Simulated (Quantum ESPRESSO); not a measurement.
## MgCdS2 (invented, alpha-NaFeO2 type): deformation potentials from strained cells

Wanted: volume and shear deformation potentials of MgCdS2 (invented, alpha-NaFeO2 type), with elastic constants from the same runs. The cell was relaxed beforehand at this level; its volume lies 2.6 % under that of the starting entry.

Main program and level: Quantum ESPRESSO 7.5; DFT PBEsol, scalar-relativistic, plane waves, GBRV ultrasoft pseudopotentials.

## Step 1: Starting point

It takes space group R-3m (No. 166, trigonal). The conventional cell has a = 3.752 Å, b = 3.752 Å, c = 18.342 Å, α = 90.00°, β = 90.00°, γ = 120.00°. Mg has 6 S at 2.61 Å nearest. Nearest to Cd lie 6 S at 2.69 Å. Nearest to S lie 3 Mg at 2.61 Å and 3 Cd at 2.69 Å. Farther neighbours and most contacts between anions are not listed.

## Step 2: Ground state

The self-consistent density of the unstrained cell, on which its band runs build.

Input file scf.in:

```
 &control
    calculation='scf',
    prefix='x',
    outdir='./tmp',
    pseudo_dir='./pseudo',
    tprnfor=.true.,
    tstress=.true.,
 /
 &system
    ibrav=0,
    nat=4,
    ntyp=3,
    ecutwfc=45.0,
    ecutrho=270.0,
    occupations='fixed',
    nbnd=19,
 /
 &electrons
    conv_thr=1.0d-12,
    mixing_beta=0.7,
    electron_maxstep=100,
 /
ATOMIC_SPECIES
 Mg     24.3050  Mg.upf
 Cd    112.4140  Cd.upf
 S      32.0600  S.upf
CELL_PARAMETERS angstrom
     1.876186251    1.083216637    6.113877733
    -1.876186251    1.083216637    6.113877733
     0.000000000   -2.166433274    6.113877733
ATOMIC_POSITIONS crystal
 Mg     0.000000000   0.000000000   0.000000000
 Cd     0.500000000   0.500000000   0.500000000
 S      0.253775025   0.253775025   0.253775025
 S      0.746224975   0.746224975   0.746224975
K_POINTS automatic
 9 9 9 0 0 0
```

Run with:

```
$ OMP_NUM_THREADS=1 mpirun -n 4 pw.x -nk 4 -in scf.in > scf.out
```

What it wrote:

```text
Program PWSCF v.7.5

     This program is part of the open-source Quantum ESPRESSO suite
     for quantum simulation of materials; please cite
         "P. Giannozzi et al., J. Phys.:Condens. Matter 21 395502 (2009);
         "P. Giannozzi et al., J. Phys.:Condens. Matter 29 465901 (2017);
         "P. Giannozzi et al., J. Chem. Phys. 152 154105 (2020);
     in publications or presentations arising from this work. More details at

     Message from routine setup:
[...]
Computing stress (Cartesian axis) and pressure

     negative rho (up, down):  2.171E-02 0.000E+00
          total   stress  (Ry/bohr**3)                   (kbar)     P=        0.23
   0.00000112  -0.00000000  -0.00000000            0.16       -0.00       -0.00
  -0.00000000   0.00000112  -0.00000000           -0.00        0.16       -0.00
  -0.00000000   0.00000000   0.00000252           -0.00        0.00        0.37

     Writing all to output data dir ./tmp/x.save/ :
     XML data file, charge density, pseudopotentials, collected wavefunctions

   JOB DONE.
[key lines of the parts left out:]
!    total energy              =    -287.91524043 Ry
convergence has been achieved in  13 iterations
```

The job ended after 1.8 min (4 MPI ranks of Arm Neoverse V1, shared host; peak memory 0.15 GiB).

This step gave:

```yaml
free_energy: -3917.2864 eV
energy_per_atom: -979.3216 eV
volume_per_atom: 18.64 Å³
pressure: 0.02300 GPa
gap_on_the_ground_state_mesh: 1.461 eV
```

At this level the gap is 1.46 eV on the k-mesh of the self-consistent run, which can miss the band edges.

## Step 3: Curvature at the band edges

Central differences along 13 directions give the curvature at each extremum. Two step lengths are used, which the caption names.

Input file bands.in:

```
 &control
  verbosity = 'high'
    calculation='bands',
    prefix='x',
    outdir='./tmp',
    pseudo_dir='./pseudo',
 /
 &system
  nbnd = 27
    ibrav=0,
    nat=4,
    ntyp=3,
    ecutwfc=45.0,
    ecutrho=270.0,
    occupations='fixed',
 /
 &electrons
  diago_full_acc = .true.
  diago_thr_init = 1.0d-9
    conv_thr=1.0d-12,
    mixing_beta=0.7,
    electron_maxstep=100,
 /
ATOMIC_SPECIES
 Mg     24.3050  Mg.upf
 Cd    112.4140  Cd.upf
 S      32.0600  S.upf
CELL_PARAMETERS angstrom
     1.876186251    1.083216637    6.113877733
    -1.876186251    1.083216637    6.113877733
     0.000000000   -2.166433274    6.113877733
ATOMIC_POSITIONS crystal
 Mg     0.000000000   0.000000000   0.000000000
 Cd     0.500000000   0.500000000   0.500000000
 S      0.253775025   0.253775025   0.253775025
 S      0.746224975   0.746224975   0.746224975
K_POINTS crystal
 212
   0.000000000 -0.500000000 -0.500000000 1
   0.011944173 -0.511944173 -0.500000000 1
   0.006895971 -0.493104029 -0.513791943 1
   0.038922155 -0.461077845 -0.461077845 1
   0.013321994 -0.503569617 -0.509752376 1
   0.003569617 -0.513321994 -0.490247624 1
   0.035967925 -0.480923686 -0.472477881 1
  -0.019076314 -0.535967925 -0.527522119 1
      [... 204 more points cut here ...]
```

Run with:

```
$ OMP_NUM_THREADS=1 mpirun -n 4 pw.x -nk 4 -in bands.in > bands.out
```

What it wrote:

```text
[banner, memory and clock lines left out]
Program PWSCF v.7.5

     Atomic positions and unit cell read from directory:
     ./tmp/x.save/

     Message from routine setup:
     using ibrav=0 with symmetry is DISCOURAGED, use correct ibrav instead

     G-vector sticks info

     bravais-lattice index     =            0
     lattice parameter (alat)  =      12.2575  a.u.
     unit-cell volume          =     503.1018 (a.u.)^3
     number of atoms/cell      =            4
     number of atomic types    =            3
     number of electrons       =        34.00
[...]
19.4804  19.6196  19.7529

          k = 0.8643 0.5403-0.3536 (  2566 PWs)   bands (ev):

[...]
19.4759  19.5869  19.7794

          k = 0.8643 0.4990-0.3123 (  2569 PWs)   bands (ev):

[...]
19.4651  19.6924  19.7097

     [... levels at further points cut ...]
          k =-0.2416 0.4534-0.0477 (  2569 PWs)   bands (ev):

[...]
-0.0113   0.1391   0.1492   3.0685   4.7356   4.9016   6.0973   6.3063
     7.3913  11.3709  12.5751  13.2415  14.5485  14.6789  15.2771  15.7580
    15.9581  16.7485  19.0033

     XML data file, pseudopotentials, collected wavefunctions
```

Run time: 3.2 min. Hardware: 4 MPI ranks; peak memory 0.11 GiB; 13 min of CPU time.

Numbers from this step:

```
gap                             : 1.321 eV
least direct gap at the extrema : 1.493 eV
```

Principal masses from central differences at 0.008 and 0.03 1/Å; none where several bands meet, where no mass tensor could be fitted or where the gap at the point is too small for a parabola; 0.04 and 0.08 1/Å away from Γ, extrapolated to zero step, since the plane-wave count jumps with k. Band extrema:

| band | point | k1 | k2 | k3 | valleys in the zone | degeneracy | E - E_VBM (eV) | direct gap there (eV) | m1 (m_e) | m2 (m_e) | m3 (m_e) | DOS mass of one valley (m_e) | conductivity mass (m_e) | non-parabolicity (1/eV) |
| --- | --- | --- | --- | --- | --- | --- | --- | --- | --- | --- | --- | --- | --- | --- |
| conduction | F | 0 | -0.5 | 0.5 | 3 | 1 | 1.321 | 1.493 | 0.218 | 0.251 | 0.489 | 0.299 | 0.283 | - |
| conduction | Γ | 0 | 0 | 0 | 1 | 1 | 2.172 | 2.507 | 0.161 | 0.175 | 0.175 | 0.17 | 0.17 | - |
| valence | T | -0.5 | -0.5 | -0.5 | 1 | 2 | 0 | 4.072 | - | - | - | - | - | - |
| valence | Γ-S_0 0.49 | 0 | 0.1674 | -0.1674 | 6 | 1 | -0.0172 | 3.967 | 0.281 | 1.29 | 3.22 | 1.05 | 0.646 | - |

The refined gap is 1.321 eV, 141 meV under the value on the ground-state mesh, which misses an extremum.

## Step 4: Ground state of the strained cell: uniform, +1 %

Uniform scaling of the cell gives the volume potentials and the stiffness against it.

The cell differs from the one that the last finished run ended in (a 6.486 → 6.551 Å, b 6.486 → 6.551 Å, c 6.486 → 6.551 Å).

Input file relax.in:

```
 &control
    calculation='relax',
    prefix='x',
    outdir='./tmp',
    pseudo_dir='./pseudo',
    tprnfor=.true.,
    tstress=.true.,
    forc_conv_thr=1.5d-04,
    etot_conv_thr=1.0d-06,
    nstep=40,
 /
 &system
    ibrav=0,
    nat=4,
    ntyp=3,
    ecutwfc=45.0,
    ecutrho=270.0,
    occupations='fixed',
    nbnd=19,
 /
 &electrons
    conv_thr=1.0d-10,
    mixing_beta=0.7,
    electron_maxstep=100,
 /
 &ions
 /
ATOMIC_SPECIES
 Mg     24.3050  Mg.upf
 Cd    112.4140  Cd.upf
 S      32.0600  S.upf
CELL_PARAMETERS angstrom
     1.894948113    1.094048803    6.175016510
    -1.894948113    1.094048803    6.175016510
     0.000000000   -2.188097607    6.175016510
ATOMIC_POSITIONS crystal
 Mg     0.000000000   0.000000000   0.000000000
 Cd     0.500000000   0.500000000   0.500000000
 S      0.253775025   0.253775025   0.253775025
 S      0.746224975   0.746224975   0.746224975
K_POINTS automatic
 6 6 6 0 0 0
```

Run with:

```
$ OMP_NUM_THREADS=1 mpirun -n 4 pw.x -nk 4 -in relax.in > relax.out
```

What it wrote:

```text
[banner, memory and clock lines left out]
Program PWSCF v.7.5

     Message from routine setup:
     using ibrav=0 with symmetry is DISCOURAGED, use correct ibrav instead

     G-vector sticks info

     bravais-lattice index     =            0
     lattice parameter (alat)  =      12.3800  a.u.
     unit-cell volume          =     518.3463 (a.u.)^3
     number of atoms/cell      =            4
     number of atomic types    =            3
     number of electrons       =        34.00
[...]
bfgs converged in   6 scf cycles and   5 bfgs steps
     (criteria: energy <  1.0E-06 Ry, force <  1.5E-04 Ry/Bohr)

     End of BFGS Geometry Optimization

     Final energy             =    -287.9138103804 Ry

     File ./tmp/x.bfgs deleted, as requested
Begin final coordinates

ATOMIC_POSITIONS (crystal)
[...]
S                0.2535737376        0.2535737376        0.2535737376
S                0.7464262624        0.7464262624        0.7464262624
End final coordinates

     XML data file, charge density, pseudopotentials, collected wavefunctions
[key lines of the parts left out:]
!    total energy              =    -287.91381038 Ry
convergence has been achieved in   1 iterations
```

It took 2.1 min on 4 MPI ranks; peak memory 0.17 GiB; 8.5 min of CPU time.

No atom moved by 0.005 Å in the relaxation.

## Step 5: Strained cell: uniform, +1 %

The levels at the band extrema in this cell.

Input file bands.in:

```
 &control
  verbosity = 'high'
    calculation='bands',
    prefix='x',
    outdir='./tmp',
    pseudo_dir='./pseudo',
 /
 &system
  nbnd = 25
    ibrav=0,
    nat=4,
    ntyp=3,
    ecutwfc=45.0,
    ecutrho=270.0,
    occupations='fixed',
 /
 &electrons
  diago_full_acc = .true.
  diago_thr_init = 1.0d-9
    conv_thr=1.0d-10,
    mixing_beta=0.7,
    electron_maxstep=100,
 /
 ATOMIC_SPECIES
 Mg     24.3050  Mg.upf
 Cd    112.4140  Cd.upf
 S      32.0600  S.upf
CELL_PARAMETERS angstrom
     1.894948113    1.094048803    6.175016510
    -1.894948113    1.094048803    6.175016510
     0.000000000   -2.188097607    6.175016510
ATOMIC_POSITIONS crystal
 Mg     0.000000000   0.000000000   0.000000000
 Cd     0.500000000   0.500000000   0.500000000
 S      0.253573738   0.253573738   0.253573738
 S      0.746426262   0.746426262   0.746426262
K_POINTS crystal
 4
   0.000000000  0.500000000  0.500000000 1
   0.500000000  0.000000000  0.500000000 1
   0.500000000  0.500000000  0.000000000 1
   0.500000000  0.500000000  0.500000000 1
```

Run with:

```
$ OMP_NUM_THREADS=1 mpirun -n 4 pw.x -nk 4 -in bands.in > bands.out
```

What it wrote:

```text
[banner, memory and clock lines left out]
Program PWSCF v.7.5

     Atomic positions and unit cell read from directory:
     ./tmp/x.save/

     Message from routine setup:
     using ibrav=0 with symmetry is DISCOURAGED, use correct ibrav instead

     G-vector sticks info

     bravais-lattice index     =            0
     lattice parameter (alat)  =      12.3800  a.u.
     unit-cell volume          =     518.3463 (a.u.)^3
     number of atoms/cell      =            4
     number of atomic types    =            3
     number of electrons       =        34.00
[...]
-0.2842  -0.0921   0.0636   2.2602   2.8335   5.1277   5.1551   6.8140
     6.8871   8.3424  10.8628  12.1659  13.2992  13.3151  15.4950  17.7708
    18.9793

          k = 0.8643-0.4990 0.3536 (  2632 PWs)   bands (ev):

[...]
18.9793

          k = 0.0000 0.9980 0.3536 (  2632 PWs)   bands (ev):

[...]
18.9793

          k = 0.0000 0.0000 0.5305 (  2664 PWs)   bands (ev):

[...]
-0.4458  -0.2438  -0.2438   3.8441   4.0237   6.3424   6.3424   7.0542
     7.0542  10.9831  11.1182  14.0009  14.2306  14.2306  14.9629  14.9629
    15.0311

     XML data file, pseudopotentials, collected wavefunctions
```

Run time: 5.5 s. Hardware: 4 MPI ranks; peak memory 0.17 GiB.

From the highest filled level of the list; bands 1 to 17 are filled. Levels at the listed points:

```
 k1   k2   k3  band 15 (eV)  band 16 (eV)  band 17 (eV)  band 18 (eV)  band 19 (eV)  band 20 (eV)
  0  0.5  0.5        -1.899       -0.2401       -0.1671         1.288         3.809         5.112
0.5    0  0.5        -1.899       -0.2401       -0.1671         1.288         3.809         5.112
0.5  0.5    0        -1.899       -0.2401       -0.1671         1.288         3.809         5.112
0.5  0.5  0.5       -0.7118             0             0         3.929         4.064         6.947
```

## Step 6: Ground state of the strained cell: uniform, -1 %

The opposite sign, so that central differences cancel the even orders.

The cell differs from the one that the last finished run ended in (a 6.551 → 6.422 Å, b 6.551 → 6.422 Å, c 6.551 → 6.422 Å).

relax.in: that of step 4 with these lines changed.

```diff
@@ -32,5 +32,5 @@
 CELL_PARAMETERS angstrom
-     1.894948113    1.094048803    6.175016510
-    -1.894948113    1.094048803    6.175016510
-     0.000000000   -2.188097607    6.175016510
+     1.857424388    1.072384471    6.052738956
+    -1.857424388    1.072384471    6.052738956
+     0.000000000   -2.144768941    6.052738956
 ATOMIC_POSITIONS crystal
```

Run with:

```
$ OMP_NUM_THREADS=1 mpirun -n 4 pw.x -nk 4 -in relax.in > relax.out
```

What it wrote:

```text
[banner, memory and clock lines left out]
Program PWSCF v.7.5

     Message from routine setup:
     using ibrav=0 with symmetry is DISCOURAGED, use correct ibrav instead

     G-vector sticks info

     bravais-lattice index     =            0
     lattice parameter (alat)  =      12.1349  a.u.
     unit-cell volume          =     488.1592 (a.u.)^3
     number of atoms/cell      =            4
     number of atomic types    =            3
     number of electrons       =        34.00
[...]
bfgs converged in   5 scf cycles and   4 bfgs steps
     (criteria: energy <  1.0E-06 Ry, force <  1.5E-04 Ry/Bohr)

     End of BFGS Geometry Optimization

     Final energy             =    -287.9135606954 Ry

     File ./tmp/x.bfgs deleted, as requested
Begin final coordinates

ATOMIC_POSITIONS (crystal)
[...]
S                0.2540219885        0.2540219885        0.2540219885
S                0.7459780115        0.7459780115        0.7459780115
End final coordinates

     XML data file, charge density, pseudopotentials, collected wavefunctions
[key lines of the parts left out:]
!    total energy              =    -287.91356070 Ry
convergence has been achieved in   8 iterations
```

Elapsed: 2 min, on 4 MPI ranks; peak memory 0.17 GiB.

No atom moved by 0.005 Å in the relaxation.

## Step 7: Strained cell: uniform, -1 %

bands.in: that of step 5 with these lines changed.

```diff
@@ -28,5 +28,5 @@
 CELL_PARAMETERS angstrom
-     1.894948113    1.094048803    6.175016510
-    -1.894948113    1.094048803    6.175016510
-     0.000000000   -2.188097607    6.175016510
+     1.857424388    1.072384471    6.052738956
+    -1.857424388    1.072384471    6.052738956
+     0.000000000   -2.144768941    6.052738956
 ATOMIC_POSITIONS crystal
@@ -34,4 +34,4 @@
  Cd     0.500000000   0.500000000   0.500000000
- S      0.253573738   0.253573738   0.253573738
- S      0.746426262   0.746426262   0.746426262
+ S      0.254021989   0.254021989   0.254021989
+ S      0.745978012   0.745978012   0.745978012
 K_POINTS crystal
```

Run with:

```
$ OMP_NUM_THREADS=1 mpirun -n 4 pw.x -nk 4 -in bands.in > bands.out
```

What it wrote:

```text
[banner, memory and clock lines left out]
Program PWSCF v.7.5

     Atomic positions and unit cell read from directory:
     ./tmp/x.save/

     Message from routine setup:
     using ibrav=0 with symmetry is DISCOURAGED, use correct ibrav instead

     G-vector sticks info

     bravais-lattice index     =            0
     lattice parameter (alat)  =      12.1349  a.u.
     unit-cell volume          =     488.1592 (a.u.)^3
     number of atoms/cell      =            4
     number of atomic types    =            3
     number of electrons       =        34.00
[...]
0.4044   0.6457   0.8230   2.7963   3.2823   5.7480   5.7801   7.5995
     7.6882   9.2150  11.6839  12.8576  14.1212  14.1398  16.9129  19.0923
    20.0687

          k = 0.8643-0.4990 0.3536 (  2458 PWs)   bands (ev):

[...]
20.0687

          k =-0.0000 0.9980 0.3536 (  2458 PWs)   bands (ev):

[...]
20.0687

          k =-0.0000 0.0000 0.5305 (  2490 PWs)   bands (ev):

[...]
0.2197   0.4667   0.4667   4.5288   4.6150   7.0459   7.0459   7.8674
     7.8674  12.0811  12.1034  14.9323  15.0647  15.0647  15.8724  15.8724
    16.1944

     XML data file, pseudopotentials, collected wavefunctions
```

Wall time 4.7 s (4 MPI ranks); peak memory 0.17 GiB.

From the highest filled level of the list; bands 1 to 17 are filled. Levels at the listed points:

```csv
k1,k2,k3,band 15 (eV),band 16 (eV),band 17 (eV),band 18 (eV),band 19 (eV),band 20 (eV)
0,0.5,0.5,-2.087,-0.2679,-0.1792,1.348,3.817,4.99
0.5,0,0.5,-2.087,-0.2679,-0.1792,1.348,3.817,4.99
0.5,0.5,0,-2.087,-0.2679,-0.1792,1.348,3.817,4.99
0.5,0.5,0.5,-0.8215,0,0,4.214,4.236,7.065
```

## Step 8: Ground state of the strained cell: along x, +1 %

A stretch along x gives the potentials and stresses for that axis.

The cell differs from the one that the last finished run ended in (a 6.422 → 6.492 Å, b 6.422 → 6.492 Å, c 6.422 → 6.486 Å, γ 33.6 → 33.9°).

relax.in: that of step 6 with these lines changed.

```diff
@@ -32,5 +32,5 @@
 CELL_PARAMETERS angstrom
-     1.857424388    1.072384471    6.052738956
-    -1.857424388    1.072384471    6.052738956
-     0.000000000   -2.144768941    6.052738956
+     1.894948113    1.083216637    6.113877733
+    -1.894948113    1.083216637    6.113877733
+     0.000000000   -2.166433274    6.113877733
 ATOMIC_POSITIONS crystal
```

Run with:

```
$ OMP_NUM_THREADS=1 mpirun -n 4 pw.x -nk 4 -in relax.in > relax.out
```

What it wrote:

```text
[banner, memory and clock lines left out]
Program PWSCF v.7.5

     Message from routine setup:
     using ibrav=0 with symmetry is DISCOURAGED, use correct ibrav instead

     G-vector sticks info

     bravais-lattice index     =            0
     lattice parameter (alat)  =      12.2678  a.u.
     unit-cell volume          =     508.1328 (a.u.)^3
     number of atoms/cell      =            4
     number of atomic types    =            3
     number of electrons       =        34.00
[...]
bfgs converged in   4 scf cycles and   3 bfgs steps
     (criteria: energy <  1.0E-06 Ry, force <  1.5E-04 Ry/Bohr)

     End of BFGS Geometry Optimization

     Final energy             =    -287.9147283823 Ry

     File ./tmp/x.bfgs deleted, as requested
Begin final coordinates

ATOMIC_POSITIONS (crystal)
[...]
S                0.2537142516        0.2537142516        0.2537824453
S                0.7462857484        0.7462857484        0.7462175547
End final coordinates

     XML data file, charge density, pseudopotentials, collected wavefunctions
[key lines of the parts left out:]
!    total energy              =    -287.91472838 Ry
convergence has been achieved in   6 iterations
```

Elapsed: 2.7 min, on 4 MPI ranks; peak memory 0.17 GiB; 11 min of CPU time.

No atom moved by 0.005 Å in the relaxation.

[end of part 1 of 2]

[Launcher and loader lines and one remark on files are left out of these logs.]

[Logs are printed without paths, hosts, clocks, repeated set-up lines and the standing remarks that a program may print on its own settings, such as how far it seeks lower states.]

[Hosts, paths, dates, database ids (printed as entryN), source tags and the programs' standing remarks are cut or masked in the printed files.]
